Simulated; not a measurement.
# Twisted h-SiC/h-AlN monolayer on bilayer, 50.57° (222 atoms): geometry optimisation, part 2 of 2

Aim: bring twisted h-SiC/h-AlN monolayer on bilayer, 50.57° (222 atoms) to a nearby minimum of the energy and see what moves.

Kohn-Sham DFT, PBE+D3(BJ), PAW (set soft_2), plane waves.

The cell: 74 Si, 74 C, 37 Al and 37 N. Sampling is at Γ alone, for a cell whose shortest periodic width is 16 Å.

So far. Step 3 (Relaxation): The relaxation changed the energy by -28.2 meV/atom, and atoms moved by 0.30 Å r.m.s., 0.95 Å at most.

**5. Single point at the relaxed geometry**

One more single point at the end of the walk gives the fuller output and checks the residual forces.

The input, input.yaml:

```yaml
crystal:
  lattice:
    - [18.9478, 0.0, 0.0]
    - [-9.4739, 16.40928, 0.0]
    - [0.0, 0.0, 18.58]
  atoms:
    - { symbol: Si, position: [0.11731, 0.82893, 0.32288] }
    - { symbol: C, position: [0.12601, 0.73859, 0.32019] }
    - { symbol: Si, position: [0.19856, 0.0186, 0.32546] }
    - { symbol: C, position: [0.20736, 0.92833, 0.32255] }
    - { symbol: Si, position: [0.14375, 0.55827, 0.32] }
    - { symbol: C, position: [0.15278, 0.46809, 0.31879] }
    - { symbol: Si, position: [0.22513, 0.74776, 0.31866] }
    - { symbol: C, position: [0.23398, 0.65744, 0.31628] }
    - { symbol: Si, position: [0.30648, 0.93739, 0.32371] }
    - { symbol: C, position: [0.31523, 0.84713, 0.31875] }
    - { symbol: Si, position: [0.09005, 0.09927, 0.32492] }
    - { symbol: C, position: [0.09922, 0.0092, 0.32411] }
    - { symbol: Si, position: [0.17098, 0.28837, 0.32289] }
    - { symbol: C, position: [0.18025, 0.19848, 0.3239] }
    - { symbol: Si, position: [0.25216, 0.47736, 0.31869] }
    - { symbol: C, position: [0.26132, 0.38741, 0.3202] }
    - { symbol: Si, position: [0.33328, 0.66664, 0.31647] }
    - { symbol: C, position: [0.34248, 0.57653, 0.3163] }
    - { symbol: Si, position: [0.41444, 0.85617, 0.31995] }
    - { symbol: C, position: [0.42338, 0.76593, 0.31626] }
    - { symbol: Si, position: [0.49565, 0.04557, 0.33019] }
    - { symbol: C, position: [0.50435, 0.95537, 0.32357] }
    - { symbol: Si, position: [0.27957, 0.20785, 0.3277] }
    - { symbol: C, position: [0.28865, 0.11789, 0.32695] }
    - { symbol: Si, position: [0.36051, 0.39652, 0.32499] }
    - { symbol: C, position: [0.36995, 0.3069, 0.32903] }
    - { symbol: Si, position: [0.44165, 0.58548, 0.32] }
    - { symbol: C, position: [0.45093, 0.49556, 0.32362] }
    - { symbol: Si, position: [0.52255, 0.77479, 0.31865] }
    - { symbol: C, position: [0.53182, 0.68468, 0.31876] }
    - { symbol: Si, position: [0.60338, 0.96398, 0.32494] }
    - { symbol: C, position: [0.6125, 0.8739, 0.32016] }
    [... 184 atom lines left out ...]
    - { symbol: Al, position: [0.06067, 0.69704, 0.67437] }
    - { symbol: "N", position: [0.07034, 0.79516, 0.68556] }
    - { symbol: Al, position: [0.96001, 0.51832, 0.64248] }
    - { symbol: "N", position: [0.95912, 0.61114, 0.65967] }
    - { symbol: Al, position: [0.97807, 0.80138, 0.68298] }
    - { symbol: "N", position: [0.98961, 0.90093, 0.6912] }
kpoints:
  mp_grid: { grid: [1, 1, 1] }
hamiltonian:
  xc: pbe
  dispersion: d3bj
scf:
  occupations: { method: gaussian, width: 0.05 }
output:
  forces: true
  populations: true
  dos:
    method: { smearing: { sigma: 0.15 } }
    de: 0.1
    projected:
      site_lists:
        Al: [Al]
        C: [C]
        "N": ["N"]
        Si: [Si]
        layer_1: [0, 1, 2, 3, 4, 5, 6, 7, 8, 9, 10, 11, 12, 13, 14, 15, 16, 17, 18, 19, 20, 21, 22, 23, 24, 25, 26, 27, 28, 29, 30, 31, 32, 33, 34, 35, 36, 37, 38, 39, 40, 41, 42, 43, 44, 45, 46, 47, 48, 49, 50, 51, 52, 53, 54, 55, 56, 57, 58, 59, 60, 61, 62, 63, 64, 65, 66, 67, 68, 69, 70, 71, 72, 73]
        layer_2: [74, 75, 76, 77, 78, 79, 80, 81, 82, 83, 84, 85, 86, 87, 88, 89, 90, 91, 92, 93, 94, 95, 96, 97, 98, 99, 100, 101, 102, 103, 104, 105, 106, 107, 108, 109, 110, 111, 112, 113, 114, 115, 116, 117, 118, 119, 120, 121, 122, 123, 124, 125, 126, 127, 128, 129, 130, 131, 132, 133, 134, 135, 136, 137, 138, 139, 140, 141, 142, 143, 144, 145, 146, 147]
        layer_3: [148, 149, 150, 151, 152, 153, 154, 155, 156, 157, 158, 159, 160, 161, 162, 163, 164, 165, 166, 167, 168, 169, 170, 171, 172, 173, 174, 175, 176, 177, 178, 179, 180, 181, 182, 183, 184, 185, 186, 187, 188, 189, 190, 191, 192, 193, 194, 195, 196, 197, 198, 199, 200, 201, 202, 203, 204, 205, 206, 207, 208, 209, 210, 211, 212, 213, 214, 215, 216, 217, 218, 219, 220, 221]
  eigenvalues: true
  write_density: true
  write_potential: true
  volumetric_format: npy
```

The run is started by

```bash
> dft run input.yaml --threads 8 --pin off --max-ram 15872MiB --backend cpu --events-out ev --progress --plain --runs-dir out
```

Numbers of over 12 decimals in the logs are rounded to 6 here.

Output:

```text
[...]
Crystal: 222 atoms, lattice volume = 5776.889 Å³
Basis set: ecut = 420 eV, 113019 PW (Γ), exchange–correlation on 256×256×250 points (8 copies of the dense FFT grid, shifted against one another)
Bands: 666, of which v1, the nominal top of the filled ones, is band 444 counted from 1 (443 counted from 0)
Symmetry: 1 space group operations
[...]
k-points: 1
[...]
SCF iter   1: F=—  HF=-99781.022922 eV  |F-HF|=—  |Δ(HF+E_count)|=         —  Δρ=2.55e-3  dr2=7.10e-1  ethr=1.77e-3  ⟨swp⟩=9.0  Hψ=4284  notcnv=0  defer=131
[...]
SCF iter  10: F=-99780.945275 eV  HF=-99780.945275 eV  |F-HF|=3.67e-9  |Δ(HF+E_count)|=   2.23e-8  Δρ=4.29e-7  dr2=1.62e-8  ethr=1.13e-11  ⟨swp⟩=10.0  Hψ=4155  notcnv=0
SCF 1 converged in 10 iterations: F = -99780.945275 eV  dr2 = 1.62e-8
[...]
WARN: The output density's exchange-correlation potential varies sharply where the density is thin. Do not read a vacuum level from v_tot or v_xc, or from such a field of the output density. On a cell that repeats whose density bears no net charge and no dipole along the vacuum's axis use v_es (v_loc + v_h of the components); [...]
SCF converged after 10 iterations
Free energy (F): -99780.945275 eV
[...]
Internal energy: -99780.945275 eV  (E = F + TS)
E sigma→0 (E₀):  -99780.945275 eV
Fermi energy:    1.637544 eV
[...]
--- Forces (eV/Å), atoms counted from 1 ---
  atom   1  Si     0.00284751     0.00048535     0.00185268
  atom   2  C     -0.00440500    -0.00238461    -0.00139945
  atom   3  Si     0.00054704    -0.00051616     0.00120366
  atom   4  C     -0.00145789    -0.00309083    -0.00273444
  atom   5  Si     0.00613399     0.00024856     0.00038065
  atom   6  C      0.00339915    -0.00271870    -0.00260911
  atom   7  Si     0.00388662     0.00058019     0.00114886
  atom   8  C     -0.00332966    -0.00127839    -0.00101417
  atom   9  Si     0.00458589     0.00371747     0.00305928
  atom  10  C     -0.00480971     0.00142261    -0.00345903
  atom  11  Si     0.00208050     0.00387944     0.00105551
  atom  12  C     -0.00068843     0.00110641    -0.00102195
  atom  13  Si     0.00012179     0.00321010     0.00253280
  atom  14  C      0.00499153    -0.00254254    -0.00111996
[...]
atom 221  Al     0.00343179    -0.00362242    -0.00334995
  atom 222  N      0.00055584     0.00161816     0.00202597
  max |Σ_I F_I| component: 1.53e-4 eV/Å
--- Band table (eV) ---
[...]
--- Löwdin populations: 222 sites ---
  site symbol       q [e]
     0     Si      2.8891
     1      C      4.9879
     2     Si      2.8870
[...]
221      N      6.0848
  spilling = 0.011474 (of n_electrons = 888.000000)
```

Wall time 2 min (8 threads of Arm Neoverse V2, shared host); peak memory 8.7 GiB; 16 min of CPU time.

The program notes that the exchange-correlation potential is rough where the density is thin.

The run gave:

```yaml
free_energy: -99780.9453 eV
free_energy_per_atom: -449.4637 eV/atom
scf_cycles: 10
r_m_s_force_component: 0.00526 eV/Å
longest_force: 0.03238 eV/Å
fermi_energy: 1.638 eV
spacing_of_highest_filled_and_lowest_empty_level: 2.045 eV
spilling_of_the_projection: 0.01147
```

Löwdin charges by element (they lack the spilled electrons, 0.046 e an atom on average):

```tsv
element	coordination	atoms	mean charge (e)	spread	least	most
Al	all	37	1.15	0.0113	1.12	1.16
C	all	74	-1	0.0208	-1.07	-0.970
N	all	37	-1.07	0.0205	-1.09	-1.03
Si	all	74	1.10	0.0257	1.07	1.16
```

By region:

```tsv
region	atoms	mean length of the force (eV/Å)
layer 1	74	0.006
layer 2	74	0.01
layer 3	74	0.007
```

States in the cell by windows of 1 eV, zero at the Fermi level; the larger projections on atomic orbitals stand beside the total:

```tsv
from (eV)	to (eV)	total	layer 1	C p	layer 2	layer 3	Si p	N p
-18	-17	0.0	0.0	0.0	0.0	0.0	0.0	0.0
-17	-16	6.2	0.0	0.1	1.4	4.7	0.4	0.1
-16	-15	9.3	1.8	0.1	1.4	6.1	0.5	0.1
-15	-14	55.6	14.1	0.9	10.1	31.0	3.3	0.3
-14	-13	68.2	20.6	2.3	16.6	30.4	8.3	0.1
-13	-12	49.2	28.1	2.3	19.7	1.1	14.1	0.1
-12	-11	33.5	8.5	1.0	24.0	0.7	10.9	0.1
-11	-10	0.0	0.0	0.0	0.0	0.0	0.0	0.0
-10	-9	3.7	3.3	1.9	0.3	0.0	0.5	0.0
-9	-8	67.8	32.6	33.3	33.0	1.7	8.2	1.0
-8	-7	9.4	6.2	4.5	2.3	0.8	1.4	0.6
-7	-6	76.9	30.6	32.4	29.7	16.1	15.0	10.9
-6	-5	75.1	21.2	22.1	18.9	34.5	15.3	23.7
-5	-4	118.9	47.5	54.0	39.6	30.7	27.9	22.1
-4	-3	119.2	36.7	50.7	37.0	44.0	21.4	34.5
-3	-2	117.4	27.9	42.8	30.2	57.3	14.8	48.0
-2	-1	75.1	12.0	34.2	27.7	33.3	5.3	30.0
-1	0	2.5	0.3	1.5	1.3	0.8	0.1	0.7
0	1	4.7	3.4	0.6	0.9	0.1	3.6	0.1
1	2	45.6	25.9	6.9	13.5	2.8	30.8	0.7
2	3	78.2	31.5	10.5	23.6	8.9	25.5	1.4
3	4	97.9	30.7	15.2	26.7	18.9	22.2	3.1
4	5	121.7	23.1	13.5	24.8	42.9	17.0	5.2
```

The levels nearest the highest filled one (over half full), pooled over k-points and spins:

```tsv
level less the highest filled one (eV)	occupation
-0.0975	2
-0.0973	2
-0.0914	2
-0.0097	2
-0.0095	2
0	2
2.05	0
2.10	0
2.10	0
2.10	0
2.14	0
2.14	0
```

Planar average of the electrostatic potential energy along the normal, with the Fermi level as zero, after a running mean with a triangular window 4 Å wide at its base:

```tsv
height (Å)	potential energy (eV)
0.0	3.96
0.6	3.93
1.0	3.91
1.6	3.88
2.1	3.85
2.7	3.78
3.1	3.65
3.7	2.98
4.2	1.47
4.8	-1.97
5.2	-4.88
5.8	-7.92
6.4	-7.93
6.8	-6.20
7.4	-4.28
7.9	-4.11
8.5	-5.69
8.9	-7.38
9.5	-7.75
10.0	-6.31
10.6	-4.03
11.0	-3.04
11.6	-3.18
12.0	-3.87
12.6	-3.94
13.2	-2.22
13.7	-0.32
14.3	2.01
14.7	3.21
15.3	3.92
15.8	4.04
16.4	4.06
16.8	4.05
17.4	4.02
17.8	4.00
18.4	3.97
```

Valence density in the ca plane at fractional y = 0.233, with atoms of C and Si and N and Al within 0.2 Å of it. It is the smooth field of the valence electrons, not physical close to the nuclei.

Ten steps, logarithmic in the rise over the least value, from '0' (0.0 e/Å³) to '9' (3.4 e/Å³), each cell a mean:
```
000000000000011334443222467765321223444321000000000000
000000000000012345543222457765322233333321000000000000
000000000000012456654322234443211223433210000000000000
000000000000012345554321123333222222221100000000000000
000000000000012356765421234554445676431000000000000000
000000000000012467886431234443567999642100000000000000
000000000000001345665321235666556787531000000000000000
000000000000001122332211357887654333321000000000000000
000000000000001233443322346776543333321100000000000000
000000000000001244444432223443322333221000000000000000
000000000000001345555432122333222333211000000000000000
000000000000012357876432234444455776531000000000000000
000000000000012467886431234443567999642100000000000000
000000000000001245654322246776545776532100000000000000
000000000000001123332112357887543333332100000000000000
000000000000012345543222356776433334443210000000000000
000000000000012455554321223433222234443210000000000000
000000000000012355554322234443211123333211000000000000
000000000000012467764322356654321234666431000000000000
000000000000013567764322345554321235777532100000000000
000000000000012355543222345654321123454321000000000000
000000000000012345543222457765321123454421000000000000
000000000000013467764322456654321235787642100000000000
000000000000012456654322345554211235777642100000000000
```
Columns run along c (18.6 Å), rows up along a (18.9 Å). Atoms in or near the plane, at fractional coordinates: C at (0.34, 0.48), Si at (0.35, 0.58), C at (0.51, 0.38), Si at (0.53, 0.48), C at (0.51, 0.67), Si at (0.53, 0.77), N at (0.63, 0.76), Al at (0.63, 0.67), N at (0.63, 0.47).

Electrostatic potential energy in the ca plane at fractional y = 0.233, with atoms of C and Si and N and Al within 0.2 Å of it. With pseudopotentials it is smooth inside the atoms' cores, unlike the true potential.

Ten even steps from '0' (-32 eV) to '9' (6 eV), each cell a mean:
```
999999999999999987788999984268999875555789999999999999
999999999999999988889999985468999864554689999999999999
999999999999999852236899988888999988778899999999999999
999999999999999740015899999989999999999999999999999999
999999999999999985458999997533588667999999999999999999
999999999999999981006999984000065000799999999999999999
999999999999999997678999997533677545899999999999999999
999999999999999999889999994002875464478999999999999999
999999999999999988777899997435875455579999999999999999
999999999999999861000589999999998888899999999999999999
999999999999999862001589999988899999999999999999999999
999999999999999984236899987422478657999999999999999999
999999999999999971005999984000065000799999999999999999
999999999999999998778999997434688645789999999999999999
999999999999999999899999982004887456458999999999999999
999999999999999887678999996457997555568999999999999999
999999999999998720016899999899999988899999999999999999
999999999999999852237899998889999998888999999999999999
999999999999999975579999863237899998667899999999999999
999999999999999863378999851126899999757999999999999999
999999999999999875678999987788999999888999999999999999
999999999999999988889999986568999998767899999999999999
999999999999999986689999863257999999645899999999999999
999999999999999875568999886678999999746899999999999999
```
Columns run along c (18.6 Å; values clipped at the 3rd and 97th percentile), rows up along a (18.9 Å). Atoms in or near the plane, at fractional coordinates: C at (0.34, 0.48), Si at (0.35, 0.58), C at (0.51, 0.38), Si at (0.53, 0.48), C at (0.51, 0.67), Si at (0.53, 0.77), N at (0.63, 0.76), Al at (0.63, 0.67), N at (0.63, 0.47).

Mean Löwdin charges: Al +1.15, C -1.00, N -1.07, Si +1.10 e (they miss 1.1 % of the electrons, so they add up to more than the cell's charge). The potential slopes across the vacuum by 0.051 eV/Å: the slab bears a dipole, and with periodic images along the normal there is no flat vacuum level to read.

A closer look about C110, whose charge lies farthest from its element's mean: 15 atoms, nearest first, numbered in the order of the input, with positions taken from that point.

```tsv
atom	x	y	z	distance (Å)	Löwdin charge (e)
C110	0.00	0.00	0.00	0.00	-1.07
Si119	1.77	0.06	-0.46	1.83	1.07
Si109	-1.00	1.53	0.28	1.85	1.15
Si107	-0.90	-1.59	0.27	1.85	1.16
Al169	0.07	0.06	2.20	2.20	1.12
N172	-0.99	-1.47	2.16	2.80	-1.03
N170	-0.93	1.66	2.18	2.89	-1.03
C122	2.60	1.62	0.00	3.06	-1.07
C120	2.70	-1.44	0.00	3.06	-1.07
C100	-2.82	1.36	-0.08	3.13	-1.02
C112	-0.18	3.15	0.01	3.16	-1.05
C108	0.06	-3.17	0.01	3.17	-1.05
C98	-2.69	-1.77	-0.08	3.22	-1.01
C48	1.77	0.06	-2.79	3.30	-0.97
N162	1.77	0.06	2.84	3.35	-1.06
```

**6. Outcome**

| Quantity | Value |
| --- | --- |
| energy change in the relaxation | -28.19 meV/atom |
| r.m.s. displacement | 0.304 Å |
| largest displacement | 0.952 Å |
| free energy per atom | -449.4637 eV/atom |
| r.m.s. force component | 0.00526 eV/Å |
| gap (highest filled to lowest empty level) | 2.045 eV |
| wall time of the 3 DFT runs | 17 min |

**Reading.** Relaxation lowers the energy by 28.2 meV/atom and moves atoms by 0.30 Å r.m.s.; the r.m.s. force component goes from 0.31 to 0.0053 eV/Å. First to last step the energy falls by 6.257 eV; the largest move, 0.95 Å, is that of N160, with 4 other atoms within 2 % of it. The highest filled and lowest empty levels differ by 2.05 eV at Γ alone; the mesh holds the band edges only if they fold onto it, so the gap at this level can be narrower or closed, while semilocal functionals tend to narrow gaps against experiment.

Caveats: The slab bears a dipole and has periodic images along its normal, so a spurious field crosses the vacuum.

[Logs are printed without paths, hosts, clocks, repeated set-up lines and the standing remarks that a program may print on its own settings, such as how far it seeks lower states.]

[Hosts, paths, dates, database ids (printed as entryN), source tags and the programs' standing remarks are cut or masked in the printed files.]
